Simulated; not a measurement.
# Calculated records

**Structural relaxation of random alloy of the diamond Si-Ge line, x = 0.75 (64 atoms)**

The cell holds 64 atoms: 16 Si and 48 Ge. Its edges and angles: a = 11.359 Å, b = 11.359 Å, c = 11.360 Å, α = 90.0°, β = 90.0°, γ = 90.0°. It derives from Si (diamond Si-Ge) and Ge, repeated 2×2×2. diamond Si-Ge: 64 atoms, 48 of 64 Si sites given to Ge at random, cell and internal coordinates interpolated linearly between the end members (Vegard's rule), displaced by a Gaussian of 0.02 Å. Lattice constants are starting values near those of PBE; then relaxed.

| Item | Value |
| --- | --- |
| method | Kohn-Sham DFT, PBE, PAW (set soft_2), plane waves (and 3 further levels or steps) |
| program | unnamed code |
| settings of one run | cutoff 420 eV, 1×1×1 k-mesh, Fermi-Dirac occupations, smearing width 0.025 eV, threads 4, repeats 1×1×1, PAW set soft 2 |
| cost | 7 runs, 19 min in all on 4 threads of Arm Neoverse V1, shared host (the runs of this entry) |
| notes | One k-point samples the zone, so gaps and level spacings can miss the band edges. The highest filled and lowest empty levels differ by 0.229 eV (at Γ alone); a semilocal functional tends to put such gaps too low. The host structure and its lattice constant were typed by rule, without a check against the phase diagram. Only the Γ point is sampled in the main run, in a cell whose shortest periodic width is 11 Å. |
| energy change in the relaxation | -13.24 meV/atom |
| r.m.s. displacement | 0.053 Å |
| largest displacement | 0.11 Å |
| free energy per atom | -3380.0451 eV/atom |
| density | 4.458 g/cm³ |
| pressure | 0.0005235 GPa |
| r.m.s. force component | 0.00093 eV/Å |
| spacing of highest filled and lowest empty level | 0.2285 eV |
| wall time of the 7 DFT runs | 19 min |

Relaxation lowers the energy by 13.2 meV/atom and moves atoms by 0.053 Å r.m.s.; the r.m.s. force component goes from 0.33 to 9.3e-4 eV/Å. Displacements are taken in the final cell, so they leave out its strain. By the final cutoffs no bond was broken or made. The cell shrank by 0.4 % in volume.

[Hosts, paths, dates, database ids (printed as entryN), source tags and the programs' standing remarks are cut or masked in the printed files.]
